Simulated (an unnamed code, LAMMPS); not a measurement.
# Hybrid functionals on amorphous Al2O3 (175 atoms), part 2 of 2

Wanted: a ladder of functionals for amorphous Al2O3 (175 atoms) at one geometry.

unnamed code; Kohn-Sham DFT, PBE, PAW (set soft_2), plane waves.

The cell: 70 Al and 105 O. The quench rate of 50 K/ps is many orders above laboratory rates. The network of bonds at the start is that of the classical potential that made the cell. The Brillouin zone is sampled at Γ only, in a cell whose shortest periodic width is 12 Å.

So far. Step 6 (Functional LDA): Forces differ from the reference by 107 meV/Å r.m.s., 10 % of their size; the pressure by -9.9 GPa and the gap by -0.12 eV. Step 7 (Functional PBEsol): Forces differ from the reference by 31 meV/Å r.m.s., 2.9 % of their size; the pressure by -4.2 GPa and the gap by -0.11 eV.

**9. The reference in detail (continued)**

Valence density in the bc plane at fractional x = 0.241, with atoms of Al and O within 0.2 Å of it. It is the smooth field of the valence electrons, not physical close to the nuclei.

Values in e/Å³, 13 rows by 16 columns, each cell a mean:
```
3.7 0.7 0.2 2.4 3.0 0.3 0.4 1.1 0.4 0.1 0.1 0.0 0.0 0.0 0.1 1.1
0.2 0.1 0.1 1.5 1.9 0.4 0.8 0.4 0.0 0.0 0.0 0.0 0.0 0.1 0.1 0.1
0.2 0.2 0.1 0.2 0.1 0.5 4.7 2.1 0.1 0.0 0.1 0.1 0.1 0.9 1.3 0.2
0.1 0.2 0.2 1.1 0.6 0.2 0.8 0.5 0.1 0.1 0.1 0.2 0.2 2.4 3.2 0.3
0.1 0.1 0.3 1.6 0.8 0.2 0.2 0.2 1.7 2.8 0.4 0.2 0.5 0.3 0.3 0.2
1.6 0.1 0.0 0.1 0.2 2.2 2.2 0.3 1.5 2.6 0.3 0.7 2.0 0.4 0.3 2.9
1.4 0.1 0.1 0.0 0.2 2.1 2.1 0.2 0.1 0.1 0.2 0.3 0.4 0.1 0.3 2.2
0.1 0.5 0.9 0.2 0.1 0.1 0.2 0.5 0.4 0.2 2.4 3.2 0.3 0.1 0.2 0.3
0.2 0.4 1.0 0.3 0.1 0.1 0.3 2.8 2.6 0.3 1.3 1.5 0.2 0.2 1.9 1.8
0.2 0.4 0.4 0.1 0.2 0.1 0.1 0.4 0.5 0.2 0.3 0.1 0.0 0.1 0.9 0.9
0.5 3.8 2.0 0.3 0.8 0.6 0.1 0.1 0.1 0.4 0.9 0.2 0.0 0.1 0.1 0.1
0.3 0.8 0.5 0.3 1.4 1.1 0.3 0.4 0.2 0.2 0.3 0.1 0.0 0.1 0.2 0.1
2.4 0.5 0.1 0.2 0.3 0.2 0.9 4.4 1.4 0.1 0.1 0.1 0.0 0.0 0.1 0.8
```
Columns run along b (12.2 Å), rows up along c (12.2 Å). Atoms in or near the plane, at fractional coordinates: Al at (0.22, 0.27), Al at (0.02, 0.41), Al at (0.60, 0.04), Al at (0.97, 0.14), O at (0.02, 0.98), O at (0.87, 0.74), O at (0.57, 0.61), O at (0.25, 0.92), O at (0.37, 0.53), O at (0.69, 0.39), O at (0.47, 0.02), O at (0.41, 0.80), O at (0.98, 0.54).

Mean Löwdin charges: Al +1.37, O -0.85 e (they miss 0.85 % of the electrons, so they add up to more than the cell's charge).

**10. Distances and neighbours**

Bonds and neighbours are counted at the geometry of the runs.

Density 3.28 g/cm³, 10.32 Å³ an atom.

Pair distribution functions g(r), in bins of 0.2 Å:

```tsv
r (Å)	total	O-O	O-Al	Al-Al
1.60	0.91	0.00	1.90	0.00
1.80	2.99	0.00	6.22	0.00
2.00	0.48	0.00	1.01	0.00
2.20	0.13	0.00	0.28	0.00
2.40	0.21	0.35	0.17	0.00
2.60	1.08	2.50	0.21	0.52
2.80	1.54	3.06	0.25	2.02
3.00	1.52	2.22	0.55	2.82
3.20	1.06	1.03	0.76	2.04
3.40	0.87	0.43	1.09	1.18
3.60	0.89	0.45	1.33	0.59
3.80	0.81	0.45	1.17	0.53
4.00	0.91	0.51	1.34	0.51
4.20	1.18	0.68	1.63	0.94
4.40	1.10	0.78	1.45	0.76
4.60	1.01	1.12	0.94	0.94
4.80	0.94	1.32	0.67	0.89
5.00	0.92	1.27	0.52	1.35
5.20	1.05	1.56	0.67	1.03
5.40	1.02	1.31	0.80	1.08
5.60	1.02	1.10	0.87	1.27
5.80	1.02	0.87	1.08	1.16
6.00	0.99	0.68	1.21	1.03
```

Bonds by pair of elements; cutoffs follow the first minimum of g(r), held within bounds set by covalent radii, and pairs that aren't listed don't count as bonded:

```tsv
pair A-B	cutoff (Å)	bonds	mean length (Å)	spread (Å)	shortest (Å)	B about A	A about B
O-Al	2.23	301	1.79	0.108	1.60	2.87	4.3
```

How many atoms have how many bonded neighbours:

```tsv
element	mean	2	3	4	5	6
Al	4.3	0	0	51	17	2
O	2.87	16	87	2	0	0
```

Oxygen atoms by the number of network formers (Si, P, Ge, B, Al, As, Ga) bound to them:

```tsv
network formers bound to O	O atoms	per cent
0	0	0
1	0	0
2	16	15.2
3	87	82.9
4	2	1.9
```

Network units: each former by its oxygen neighbours and how many of them bridge to another former:

```tsv
former	O neighbours	bridging O	atoms
Al	4	4	51
Al	5	5	17
Al	6	6	2
```

Rings of the network by King's shortest-path rule, up to 12 atoms, one path for each pair of neighbours; H, halogens, alkali and alkaline-earth atoms are left out, and the last column divides by all other atoms, bonded or not:

```tsv
ring size (atoms)	rings	per network atom
4	26	0.149
6	61	0.349
8	144	0.823
10	44	0.251
12	7	0.04
```

First main peaks of g(r), for some of the pairs, lie near 2.8 Å (O-O), 1.8 Å (O-Al) and 3.0 Å (Al-Al). With the cutoffs above, 73 % of Al atoms have 4 and 83 % of O atoms have 3 bonded neighbours. 15 % of the oxygens bridge two formers (Al) and 0 % are non-bridging; 83 % join three; 2 % join four. The commonest Al unit has 4 oxygens, 4 of them shared with other formers (51 of 70 atoms). Rings of 8 atoms are the most common (51 % of those counted); sizes run from 4 to 12, where the search stops.

The surroundings of Al51, which has 5 bonded neighbours where the commonest count for Al is 4, nearest first, numbered as they follow in the input and with coordinates relative to it.

```tsv
atom	x	y	z	distance (Å)	bonds	Löwdin charge (e)	Fx	Fy	Fz (eV/Å)
Al51	0.00	0.00	0.00	0.00	5	1.36	0.35	-2.11	0.38
O135	0.61	1.62	-0.47	1.79	3	-0.83	-0.99	0.45	1.26
O80	-1.44	0.16	-1.17	1.86	3	-0.84	-0.70	0.09	1.92
O97	-0.92	0.90	1.43	1.92	3	-0.84	2.85	0.39	-2.67
O120	1.87	-0.54	-0.13	1.95	3	-0.83	-0.67	0.29	0.30
O165	-0.11	-1.96	0.37	2.00	3	-0.81	0.61	2.43	-0.78
Al10	0.09	2.42	1.20	2.70	5	1.33	-0.54	0.82	-0.81
Al52	-0.90	-0.65	-2.56	2.79	4	1.37	0.94	-0.46	-0.90
O118	0.72	-0.20	-2.76	2.86	2	-0.87	0.25	-0.27	0.60
Al59	1.78	-2.23	0.37	2.87	4	1.31	-0.73	0.15	0.17
```

The column of bonds counts only the pairs O-Al within 2.23 Å; other neighbours, such as metal atoms beside each other in a compound, aren't counted, and periodic images can show an atom twice.

**11. What came out**

| Item | Value |
| --- | --- |
| free energy per atom | -556.7279 eV/atom |
| pressure | 15.14 GPa |
| r.m.s. force component | 1.063 eV/Å |
| gap (highest filled to lowest empty level) | 3.676 eV |
| wall time of the 5 DFT runs | 18 min |

What this shows: In order of size, the gap is 3.56 eV (LDA), 3.56 eV (PBEsol), 3.68 eV (PBE), 4.34 eV (r2SCAN) and 5.39 eV (HSE06). Among the changes of functional, dispersion, potentials or spin set against this reference, functional LDA moves the forces most, by 107 meV/Å r.m.s. (10 %). The gap changes by +1.72 eV with HSE06.

The highest filled and lowest empty levels differ by 3.68 eV (at Γ alone); a semilocal functional tends to put such gaps too low. In a disordered cell it changes from sample to sample, and tail or defect levels can set it. With the cutoffs above, 73 % of Al atoms have 4 and 83 % of O atoms have 3 bonded neighbours. 15 % of the oxygens bridge two formers (Al) and 0 % are non-bridging; 83 % join three; 2 % join four.

What to keep in mind: The force components of 1.1 eV/Å r.m.s. come partly from thermal motion and partly from the difference between the classical potential and DFT. The classical run held zero pressure, yet DFT finds 15 GPa in this frame, which points to a density or bond lengths far off those of this functional.

Against the measurements quoted at the start:

```tsv
quantity	measured	this cell	difference	method of the measurement
density	3.05 g/cm³	3.28 g/cm³	+7.6 %	mass density measurement
number of O about Al	4.73	4.3	-9.1 %	27Al MAS NMR
```

The cell differs from the measured neighbour counts by up to 9.1 % and density by up to 7.6 %. The density was fixed when the cell was made, not found by DFT. The network comes from the model that made the cell; DFT did not move the atoms, so distances and counts test that model. Our coordination numbers hang on a cutoff, and experiments count neighbours in their own ways.

Wall times in the study that this comes from, which may hold more runs than are used here (Al2O3, 175 atoms), on shared hosts:

| program | run | level | k-mesh | cutoff | hardware | wall time |
| --- | --- | --- | --- | --- | --- | --- |
| unnamed code | SCF and DOS | PBE | 1×1×1 | 420 eV | 4 threads of Arm Neoverse V2 | 49 s |
| unnamed code | SCF and DOS | HSE06 | 1×1×1 | 420 eV | 4 threads of Arm Neoverse V2 | 14 min |
| unnamed code | SCF and DOS | r2SCAN | 1×1×1 | 500 eV | 4 threads of Arm Neoverse V2 | 85 s |
| unnamed code | SCF and DOS | LDA | 1×1×1 | 420 eV | 4 threads of Arm Neoverse V2 | 46 s |
| unnamed code | SCF and DOS | PBEsol | 1×1×1 | 420 eV | 4 threads of Arm Neoverse V2 | 48 s |

[Logs are printed without paths, hosts, clocks, repeated set-up lines and the standing remarks that a program may print on its own settings, such as how far it seeks lower states.]

[Hosts, paths, dates, database ids (printed as entryN), source tags and the programs' standing remarks are cut or masked in the printed files.]
